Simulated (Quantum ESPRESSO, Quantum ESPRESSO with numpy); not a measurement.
# ZnSe: band edges, effective masses and transport, part 5 of 5

Aim: where do the bands of ZnSe have their extrema, how heavy are electrons and holes, and what Seebeck coefficient follows?

Quantum ESPRESSO 7.5; DFT PBEsol, scalar-relativistic, plane waves, GBRV ultrasoft pseudopotentials.

So far, gap on the ground-state mesh (eV): step 2 (a first look on a coarse mesh) 1.16; step 3 (relaxation) 1.24. The relaxed cell has a = 5.628 Å (conventional setting).

**7. Effective masses**

The curvature is taken from levels at small steps around each extremum, in 13 directions and at two step lengths.

bands.in reads:

```
&CONTROL
  verbosity = 'high'
  calculation = 'bands'
  prefix      = 'x'
  outdir      = './tmp'
  pseudo_dir  = './pseudo'
/
&SYSTEM
  nbnd = 21
  ibrav       = 0
  nat         = 2
  ntyp        = 2
  ecutwfc     = 45.0
  ecutrho     = 270.0
  occupations = 'fixed'
/
&ELECTRONS
  diago_full_acc = .true.
  diago_thr_init = 1.0d-9
  conv_thr         = 1.0d-12
  mixing_beta      = 0.7
  electron_maxstep = 100
/
ATOMIC_SPECIES
 Se     78.9710  Se.upf
 Zn     65.3800  Zn.upf
CELL_PARAMETERS angstrom
     0.000000000    2.814095879    2.814095879
     2.814095879    0.000000000    2.814095879
     2.814095879    2.814095879    0.000000000
ATOMIC_POSITIONS crystal
 Se     0.000000000   0.000000000   0.000000000
 Zn     0.250000000   0.250000000   0.250000000
K_POINTS crystal
 106
   0.000000000  0.000000000  0.000000000 1
   0.000000000  0.003583018  0.003583018 1
   0.003583018  0.000000000  0.003583018 1
   0.003583018  0.003583018  0.000000000 1
   0.002533576  0.002533576  0.005067153 1
  -0.002533576  0.002533576  0.000000000 1
   0.002533576  0.005067153  0.002533576 1
  -0.002533576  0.000000000  0.002533576 1
      [... 98 more points cut here ...]
```

The run is started by

```bash
> OMP_NUM_THREADS=1 mpirun -n 4 pw.x -nk 4 -in bands.in > bands.out
```

What it wrote:

```text
[banner, memory and clock lines left out]
Program PWSCF v.7.5

     Atomic positions and unit cell read from directory:
     ./tmp/x.save/

     Message from routine setup:
     using ibrav=0 with symmetry is DISCOURAGED, use correct ibrav instead

     G-vector sticks info

     bravais-lattice index     =            0
     lattice parameter (alat)  =       7.5206  a.u.
     unit-cell volume          =     300.7761 (a.u.)^3
     number of atoms/cell      =            2
     number of atomic types    =            2
     number of electrons       =        26.00
     number of Kohn-Sham states=           21
     kinetic-energy cutoff     =      45.0000  Ry
     charge density cutoff     =     270.0000  Ry
     Exchange-correlation= SLA  PW   PSX  PSC
                           (   1   4  10   8   0   0   0)

     celldm(1)=   7.520605  celldm(2)=   0.000000  celldm(3)=   0.000000
     celldm(4)=   0.000000  celldm(5)=   0.000000  celldm(6)=   0.000000

     crystal axes: (cart. coord. in units of alat)
               a(1) = (   0.000000   0.707107   0.707107 )
               a(2) = (   0.707107   0.000000   0.707107 )
               a(3) = (   0.707107   0.707107   0.000000 )

     reciprocal axes: (cart. coord. in units 2 pi/alat)
               b(1) = ( -0.707107  0.707107  0.707107 )
               b(2) = (  0.707107 -0.707107  0.707107 )
               b(3) = (  0.707107  0.707107 -0.707107 )

     PseudoPot. # 1 for Se read from file:
     ./pseudo/Se.upf
     Pseudo is Ultrasoft + core correction, Zval =  6.0
     Using radial grid of  877 points,  6 beta functions with:
                l(1) =   0
                l(2) =   0
                l(3) =   1
                l(4) =   1
                l(5) =   2
                l(6) =   2
     Q(r) pseudized with  8 coefficients,  rinner =    1.300   1.300   1.300
                                                       1.300   1.300

     PseudoPot. # 2 for Zn read from file:
     ./pseudo/Zn.upf
     Pseudo is Ultrasoft, Zval = 20.0
     Using radial grid of  943 points,  6 beta functions with:
                l(1) =   0
                l(2) =   0
                l(3) =   1
                l(4) =   1
                l(5) =   2
                l(6) =   2
     Q(r) pseudized with  8 coefficients,  rinner =    1.100   1.100   1.100
                                                       1.100   1.100

     atomic species   valence    mass     pseudopotential
     Se                6.00    78.97100     Se( 1.00)
     Zn               20.00    65.38000     Zn( 1.00)

     24 Sym. Ops. (no inversion) found

   Cartesian axes

     site n.     atom                  positions (alat units)
         1        Se     tau(   1) = (   0.0000000   0.0000000   0.0000000  )
         2        Zn     tau(   2) = (   0.3535534   0.3535534   0.3535534  )

   Crystallographic axes

     site n.     atom                  positions (cryst. coord.)
         1        Se     tau(   1) = (  0.0000000  0.0000000  0.0000000  )
         2        Zn     tau(   2) = (  0.2500000  0.2500000  0.2500000  )

     number of k points=   106
                       cart. coord. in units 2pi/alat
        k(    1) = (   0.0000000   0.0000000   0.0000000), wk =   0.0188679
        k(    2) = (   0.0050672   0.0000000  -0.0000000), wk =   0.0188679
        k(    3) = (   0.0000000   0.0050672  -0.0000000), wk =   0.0188679
        k(    4) = (   0.0000000   0.0000000   0.0050672), wk =   0.0188679
        k(    5) = (   0.0035830   0.0035830  -0.0000000), wk =   0.0188679
        k(    6) = (   0.0035830  -0.0035830  -0.0000000), wk =   0.0188679
        [...]

                       cryst. coord.
        k(    1) = (   0.0000000   0.0000000   0.0000000), wk =   0.0188679
        k(    2) = (   0.0000000   0.0035830   0.0035830), wk =   0.0188679
        k(    3) = (   0.0035830   0.0000000   0.0035830), wk =   0.0188679
        k(    4) = (   0.0035830   0.0035830   0.0000000), wk =   0.0188679
        k(    5) = (   0.0025336   0.0025336   0.0050672), wk =   0.0188679
        k(    6) = (  -0.0025336   0.0025336  -0.0000000), wk =   0.0188679
        [...]

     Dense  grid:    22419 G-vectors     FFT dimensions: (  40,  40,  40)

     Smooth grid:    12195 G-vectors     FFT dimensions: (  36,  36,  36)

     Dynamical RAM for                 wfc:       0.49 MB

     Dynamical RAM for     wfc (w. buffer):       0.49 MB

     Dynamical RAM for           str. fact:       0.68 MB

     Dynamical RAM for           local pot:       0.00 MB

     Dynamical RAM for          nlocal pot:       0.84 MB

     Dynamical RAM for                qrad:       2.64 MB

     Dynamical RAM for          rho,v,vnew:       2.49 MB

     Dynamical RAM for           G-vectors:       1.38 MB

     Dynamical RAM for          h,s,v(r/c):       0.08 MB

     Dynamical RAM for          <psi|beta>:       0.01 MB

     Dynamical RAM for                 psi:       0.98 MB

     Dynamical RAM for                hpsi:       0.98 MB

     Dynamical RAM for                spsi:       0.98 MB

     Dynamical RAM for      wfcinit/wfcrot:       0.99 MB

     Dynamical RAM for           addusdens:      16.25 MB

     The potential is recalculated from file :
     ./tmp/x.save/charge-density

     Starting wfcs are   17 randomized atomic wfcs +    4 random wfcs

     Band Structure Calculation
     Davidson diagonalization with overlap

     Computing kpt #:     1  of    27 on this pool

     Computing kpt #:     2  of    27 on this pool

     Computing kpt #:     3  of    27 on this pool

     Computing kpt #:     4  of    27 on this pool

     Computing kpt #:     5  of    27 on this pool

     Computing kpt #:     6  of    27 on this pool

     Computing kpt #:     7  of    27 on this pool

     Computing kpt #:     8  of    27 on this pool

     Computing kpt #:     9  of    27 on this pool

     Computing kpt #:    10  of    27 on this pool

     Computing kpt #:    11  of    27 on this pool

     Computing kpt #:    12  of    27 on this pool

     Computing kpt #:    13  of    27 on this pool

     Computing kpt #:    14  of    27 on this pool

     Computing kpt #:    15  of    27 on this pool

     Computing kpt #:    16  of    27 on this pool

[...]
Computing kpt #:    20  of    27 on this pool

     Computing kpt #:    21  of    27 on this pool
     c_bands:  1 eigenvalues not converged

     Computing kpt #:    22  of    27 on this pool

     Computing kpt #:    23  of    27 on this pool

     Computing kpt #:    24  of    27 on this pool

     Computing kpt #:    25  of    27 on this pool

     Computing kpt #:    26  of    27 on this pool

     Computing kpt #:    27  of    27 on this pool

     ethr =  1.00E-09,  avg # of iterations = 57.1

     End of band structure calculation

          k = 0.0000 0.0000 0.0000 (  1471 PWs)   bands (ev):

  -118.4569 -72.7846 -72.7846 -72.7846  -6.9238  -0.1305  -0.1305  -0.1305
     0.2615   0.2615   6.5074   6.5074   6.5074   7.7518  12.2372  12.2372
    12.2372  16.3203  18.0074  18.0074  19.4523

          k = 0.0051 0.0000-0.0000 (  1471 PWs)   bands (ev):

  -118.4569 -72.7846 -72.7846 -72.7846  -6.9237  -0.1305  -0.1305  -0.1305
     0.2614   0.2615   6.5049   6.5070   6.5070   7.7545  12.2363  12.2378
    12.2378  16.3216  18.0029  18.0076  19.4528

          k = 0.0000 0.0051-0.0000 (  1471 PWs)   bands (ev):

  -118.4569 -72.7846 -72.7846 -72.7846  -6.9237  -0.1305  -0.1305  -0.1305
     0.2614   0.2615   6.5049   6.5070   6.5070   7.7545  12.2363  12.2378
    12.2378  16.3216  18.0029  18.0076  19.4528

          k = 0.0000 0.0000 0.0051 (  1471 PWs)   bands (ev):

  -118.4569 -72.7846 -72.7846 -72.7846  -6.9237  -0.1305  -0.1305  -0.1305
     0.2614   0.2615   6.5049   6.5070   6.5070   7.7545  12.2363  12.2378
    12.2378  16.3216  18.0029  18.0076  19.4528

     [... levels at further points cut ...]
          k = 0.0110-0.0110-0.0110 (  1471 PWs)   bands (ev):

  -118.4569 -72.7846 -72.7846 -72.7846  -6.9221  -0.1305  -0.1302  -0.1302
     0.2614   0.2614   6.4664   6.5047   6.5047   7.7882  12.2333  12.2418
    12.2418  16.3384  17.9780  17.9780  19.4327

     XML data file, pseudopotentials, collected wavefunctions
```

The job ended after 5.6 s (4 MPI ranks of AMD EPYC 9R45, shared host; peak memory 0.09 GiB).

Numbers from this step:

| Item | Value |
| --- | --- |
| gap | 1.244 eV |
| least direct gap at the extrema | 1.244 eV |

Principal masses from central differences at 0.008 and 0.03 1/Å; none where several bands meet, where no mass tensor could be fitted or where the gap at the point is too small for a parabola; 0.04 and 0.08 1/Å away from Γ, extrapolated to zero step, since the plane-wave count jumps with k. Band extrema:

| band | point | k1 | k2 | k3 | valleys in the zone | degeneracy | E - E_VBM (eV) | direct gap there (eV) | m1 (m_e) | m2 (m_e) | m3 (m_e) | DOS mass of one valley (m_e) | conductivity mass (m_e) | non-parabolicity (1/eV) |
| --- | --- | --- | --- | --- | --- | --- | --- | --- | --- | --- | --- | --- | --- | --- |
| conduction | Γ | 0 | 0 | 0 | 1 | 1 | 1.244 | 1.244 | 0.0914 | 0.0914 | 0.0914 | 0.0914 | 0.0914 | 0.83 |
| valence | Γ | 0 | 0 | 0 | 1 | 3 | 0 | 1.244 | - | - | - | - | - | - |

Cartesian directions of the cell. Directional masses, by row:

| band | point | branch from the edge | offset from the edge (eV) | m along 100 (m_e) | m along 010 (m_e) | m along 001 (m_e) | m along 110 (m_e) | m along 101 (m_e) | m along 011 (m_e) | m along 111 (m_e) |
| --- | --- | --- | --- | --- | --- | --- | --- | --- | --- | --- |
| conduction | Γ | 1 | 0 | 0.0914 | 0.0914 | 0.0914 | 0.0914 | 0.0914 | 0.0914 | 0.0914 |
| valence | Γ | 1 | 0 | 0.573 | 0.573 | 0.573 | 3.16 | 3.16 | 3.16 | 1.26 |
| valence | Γ | 2 | 0 | 0.573 | 0.573 | 0.573 | 0.573 | 0.573 | 0.573 | 1.26 |
| valence | Γ | 3 | 0 | 0.096 | 0.096 | 0.096 | 0.0845 | 0.0845 | 0.0845 | 0.0812 |

The band alignment (eV, zero at the valence-band maximum):

|  | energy (eV) |
| --- | --- |
| conduction Γ | 1.24 |
| valence Γ | 0.00 |
| valence Γ | 0.00 |
| valence Γ | 0.00 |

The refined gap is 1.244 eV, within a few meV of the value on the ground-state mesh. The valence top is threefold here, which spin–orbit coupling would split.

**8. Boltzmann transport at constant relaxation time**

The bands are interpolated by star functions and summed on a fine mesh. With rigid bands and one relaxation time τ, the Seebeck coefficient is free of τ and the conductivities scale with it.

This step: DFT PBEsol, scalar-relativistic, plane waves, GBRV ultrasoft pseudopotentials (Quantum ESPRESSO with numpy post-processing).

This step gave:

* hole density-of-states mass at 300 K: 1.76 m_e, all valleys
* electron density-of-states mass at 300 K: 0.098 m_e, all valleys; rough where light
* gap used: 1.244 eV

Rigid bands, constant relaxation time; rows that the mesh does not resolve are left out; x, y and z agree. Transport, by row, the first 40 of 41 rows:

| T (K) | doping (cm^-3, + holes) | mu - E_VBM (eV) | S x (uV/K) | sigma/tau x (1/(Ω m s)) | kappa_e/tau x (W/(m K s)) | S² sigma/tau x (W/(m K² s)) | R_H, B along z (cm³/C) | Lorenz number (1e-8 V²/K²) | conductivity mass (m_e) | minority/majority carriers | mean S with tau ~ 1/DOS (uV/K) |
| --- | --- | --- | --- | --- | --- | --- | --- | --- | --- | --- | --- |
| 300 | -1.00e21 | 2.576 | -32.3 | 7.32e19 | 5.57e14 | 7.65e10 | -0.00499 | 2.53 | 0.385 | 3.10e-45 | 11.7 |
| 300 | -3.00e20 | 2.158 | -12.3 | 3.02e19 | 2.20e14 | 4.59e9 | -0.0197 | 2.43 | 0.28 | 1.10e-37 | 2.8 |
| 300 | -1.00e20 | 1.802 | -19.6 | 1.44e19 | 1.06e14 | 5.55e9 | -0.062 | 2.44 | 0.195 | 3.10e-31 | -0.3 |
| 300 | -3.00e19 | 1.542 | -35 | 5.91e18 | 4.22e13 | 7.25e9 | -0.208 | 2.38 | 0.143 | 2.50e-26 | -15.6 |
| 300 | 1.00e17 | 0.1648 | 784.9 | 4.44e15 | 2.46e10 | 2.74e9 | 72.3 | 1.84 | 0.635 | 5.60e-18 | 728.3 |
| 300 | 1.00e18 | 0.1051 | 586.6 | 4.44e16 | 2.46e11 | 1.53e10 | 7.22 | 1.84 | 0.634 | 5.60e-20 | 530.2 |
| 300 | 3.00e18 | 0.0764 | 492.2 | 1.33e17 | 7.38e11 | 3.23e10 | 2.4 | 1.84 | 0.634 | 6.10e-21 | 436.2 |
| 300 | 1.00e19 | 0.0443 | 389.2 | 4.46e17 | 2.46e12 | 6.76e10 | 0.716 | 1.84 | 0.632 | 5.30e-22 | 334.8 |
| 300 | 3.00e19 | 0.0132 | 296.5 | 1.35e18 | 7.42e12 | 1.19e11 | 0.235 | 1.84 | 0.627 | 5.30e-23 | 246.5 |
| 300 | 1.00e20 | -0.0269 | 198.1 | 4.58e18 | 2.54e13 | 1.80e11 | 0.0671 | 1.84 | 0.615 | 3.40e-24 | 160.1 |
| 300 | 3.00e20 | -0.0794 | 115 | 1.39e19 | 8.32e13 | 1.84e11 | 0.021 | 1.99 | 0.606 | 1.50e-25 | 88.7 |
| 300 | 1.00e21 | -0.1869 | 54.4 | 4.37e19 | 3.05e14 | 1.29e11 | 0.00588 | 2.32 | 0.644 | 6.90e-28 | 32.5 |
| 600 | -3.00e20 | 2.151 | -25.1 | 2.99e19 | 4.40e14 | 1.88e10 | -0.0198 | 2.45 | 0.282 | 5.20e-19 | 5.2 |
| 600 | -1.00e20 | 1.794 | -38.2 | 1.43e19 | 2.04e14 | 2.09e10 | -0.0623 | 2.38 | 0.197 | 1.50e-15 | -2.7 |
| 600 | -3.00e19 | 1.531 | -69.7 | 5.74e18 | 7.71e13 | 2.79e10 | -0.21 | 2.24 | 0.147 | 8.40e-13 | -24.4 |
| 600 | -1.00e19 | 1.381 | -121.8 | 2.23e18 | 2.75e13 | 3.30e10 | -0.63 | 2.06 | 0.127 | 4.50e-11 | -64.1 |
| 600 | -3.00e18 | 1.278 | -203.7 | 7.21e17 | 8.24e12 | 2.99e10 | -2.1 | 1.91 | 0.117 | 1.10e-9 | -146.9 |
| 600 | -1.00e18 | 1.207 | -291 | 2.46e17 | 2.72e12 | 2.08e10 | -6.3 | 1.84 | 0.114 | 1.30e-8 | -234.6 |
| 600 | -1.00e17 | 1.082 | -485.8 | 2.49e16 | 2.71e11 | 5.88e9 | -63 | 1.81 | 0.113 | 1.50e-6 | -429.6 |
| 600 | 1.00e17 | 0.3876 | 866.4 | 4.51e15 | 4.75e10 | 3.38e9 | 64.1 | 1.76 | 0.625 | 1.50e-6 | 819.8 |
| 600 | 1.00e18 | 0.2685 | 668 | 4.51e16 | 4.74e11 | 2.01e10 | 6.41 | 1.75 | 0.625 | 1.50e-8 | 623.2 |
| 600 | 3.00e18 | 0.2115 | 573.4 | 1.35e17 | 1.42e12 | 4.45e10 | 2.13 | 1.75 | 0.625 | 1.70e-9 | 528.7 |
| 600 | 1.00e19 | 0.1486 | 469.8 | 4.51e17 | 4.75e12 | 9.95e10 | 0.639 | 1.76 | 0.625 | 1.50e-10 | 425.4 |
| 600 | 3.00e19 | 0.0899 | 375.7 | 1.35e18 | 1.43e13 | 1.91e11 | 0.212 | 1.77 | 0.625 | 1.60e-11 | 332.1 |
| 600 | 1.00e20 | 0.0213 | 273.8 | 4.51e18 | 4.87e13 | 3.38e11 | 0.0628 | 1.8 | 0.625 | 1.30e-12 | 232.5 |
| 600 | 3.00e20 | -0.0536 | 184.9 | 1.35e19 | 1.53e14 | 4.60e11 | 0.0204 | 1.89 | 0.628 | 9.80e-14 | 147 |
| 600 | 1.00e21 | -0.1753 | 103.4 | 4.31e19 | 5.49e14 | 4.61e11 | 0.00575 | 2.13 | 0.654 | 2.80e-15 | 69.8 |
| 900 | -1.00e20 | 1.78 | -57.8 | 1.40e19 | 2.93e14 | 4.67e10 | -0.063 | 2.33 | 0.201 | 3.70e-10 | -8 |
| 900 | -3.00e19 | 1.512 | -102 | 5.50e18 | 1.05e14 | 5.72e10 | -0.212 | 2.13 | 0.154 | 3.90e-8 | -41.8 |
| 900 | -1.00e19 | 1.351 | -166.9 | 2.09e18 | 3.68e13 | 5.81e10 | -0.638 | 1.96 | 0.135 | 9.40e-7 | -99.8 |
| 900 | -3.00e18 | 1.225 | -256.9 | 6.64e17 | 1.11e13 | 4.38e10 | -2.13 | 1.86 | 0.127 | 1.60e-5 | -190.3 |
| 900 | -1.00e18 | 1.13 | -347.2 | 2.26e17 | 3.73e12 | 2.72e10 | -6.38 | 1.84 | 0.125 | 1.60e-4 | -281 |
| 900 | -1.00e17 | 0.9481 | -536.4 | 2.32e16 | 5.96e11 | 6.68e9 | -62.3 | 2.85 | 0.123 | 0.017 | -476.1 |
| 900 | 1.00e17 | 0.63 | 771.6 | 4.86e15 | 1.13e12 | 2.89e9 | 26.7 | 25.7 | 0.59 | 0.017 | -616.6 |
| 900 | 1.00e18 | 0.4526 | 716.8 | 4.40e16 | 8.24e11 | 2.26e10 | 6.01 | 2.08 | 0.64 | 1.70e-4 | 563.5 |
| 900 | 3.00e18 | 0.3673 | 623.6 | 1.32e17 | 2.16e12 | 5.13e10 | 2.02 | 1.82 | 0.641 | 1.90e-5 | 565 |
| 900 | 1.00e19 | 0.2734 | 520.1 | 4.40e17 | 7.10e12 | 1.19e11 | 0.605 | 1.79 | 0.641 | 1.70e-6 | 472.9 |
| 900 | 3.00e19 | 0.1867 | 425.8 | 1.32e18 | 2.13e13 | 2.39e11 | 0.201 | 1.8 | 0.641 | 1.90e-7 | 379.8 |
| 900 | 1.00e20 | 0.0881 | 323.4 | 4.38e18 | 7.18e13 | 4.59e11 | 0.0599 | 1.82 | 0.643 | 1.60e-8 | 278.1 |
| 900 | 3.00e20 | -0.0118 | 232.7 | 1.30e19 | 2.20e14 | 7.06e11 | 0.0196 | 1.88 | 0.648 | 1.40e-9 | 188.8 |

Mean of the diagonal. Seebeck coefficient against p-type doping:

| p-type doping (cm^-3) | 300 K (μV/K) | 600 K (μV/K) | 900 K (μV/K) |
| --- | --- | --- | --- |
| 1.0e17 | 785 | 866 | 772 |
| 1.0e18 | 587 | 668 | 717 |
| 3.0e18 | 492 | 573 | 624 |
| 1.0e19 | 389 | 470 | 520 |
| 3.0e19 | 296 | 376 | 426 |
| 1.0e20 | 198 | 274 | 323 |
| 3.0e20 | 115 | 185 | 233 |
| 1.0e21 | 54.4 | 103 | 143 |

Table of density of states by energy, zero at the valence-band maximum; read off at these points:

energy (eV), density of states (states/eV/cell) and a bar:
```
    -1.50       1.62 ###########################
    -1.40       1.66 ############################
    -1.30       1.63 ###########################
    -1.20       1.58 ##########################
    -1.10       1.64 ###########################
    -1.00       1.65 ############################
    -0.92       1.80 ##############################
    -0.90       1.48 #########################
    -0.80       1.15 ###################
    -0.70       0.97 ################
    -0.60       0.81 #############
    -0.50       0.68 ###########
    -0.40       0.59 ##########
    -0.30       0.51 ########
    -0.20       0.39 ######
    -0.10       0.25 ####
     0.00       0.02 
     0.10       0.00 
     0.20       0.00 
     0.30       0.00 
     0.40       0.00 
     0.50       0.00 
     0.60       0.00 
     0.70       0.00 
     0.80       0.00 
     0.90       0.00 
     1.00       0.00 
     1.10       0.00 
     1.20       0.00 
     1.30       0.00 
     1.40       0.00 
     1.50       0.01 
     1.60       0.01 
     1.70       0.01 
     1.80       0.01 
     1.90       0.03 
     2.00       0.03 
     2.10       0.04 #
     2.20       0.03 
     2.30       0.05 #
     2.40       0.06 #
     2.50       0.09 ##
     2.60       0.25 ####
     2.70       0.37 ######
```

Settings: bands on 18×18×18 points, 1247 star functions (5 a point), sums on 108×108×108; no shift of the gap.

The thermal density-of-states mass of electrons, 0.098 mₑ, agrees with 0.091 mₑ from the curvature and the valley count.

**9. Results**

```yaml
gap: 1.244 eV, direct
valence_band_maximum: Γ
conduction_band_minimum: Γ
electron_masses_m: 0.0914, 0.0914, 0.0914
hole_masses_along_100_from_the_top_branch_down_m: 0.573, 0.573, 0.096
hole_masses_along_111_from_the_top_branch_down_m: 1.26, 1.26, 0.0812
seebeck_coefficient_at_300_k_p_type_1e19_cm_minus3_x_y_z: 389, 389, 389 µV/K
```

ZnSe has a direct gap of 1.24 eV at this level, from Γ to Γ, with conductivity masses of 0.091 mₑ (from the curvature) for electrons and 0.63 mₑ (thermal average) for holes. The conduction valley is nearly isotropic. The valence top is 3-fold degenerate, so holes have several branches whose masses depend on direction. Spin–orbit coupling, left out here, would split a branch off, which lowers the hole density of states and the p-type Seebeck coefficient. At 1e20 cm⁻³ and 300 K the power factor over τ is larger for holes, by a factor of 32; equal relaxation times are assumed, which favours heavy bands. In a two-band k·p picture mₑ/m* = 1 + E_P/E_g, which gives a Kane energy of 12 eV: the mass scales with the gap, so a level that opens the gap makes the electrons heavier. Between 1e17 and 1e18 cm⁻³ the Seebeck coefficient of holes falls by 198 µV/K, the (k/e) ln 10 = 198 µV/K a decade of a non-degenerate gas. Semilocal functionals usually give gaps that are too small, and light masses that are too light along with them. Spin–orbit coupling is left out, which can shift and split bands of the heavier elements.

[Launcher and loader lines and one remark on files are left out of these logs.]

[Logs are printed without paths, hosts, clocks, repeated set-up lines and the standing remarks that a program may print on its own settings, such as how far it seeks lower states.]

[Hosts, paths, dates, database ids (printed as entryN), source tags and the programs' standing remarks are cut or masked in the printed files.]
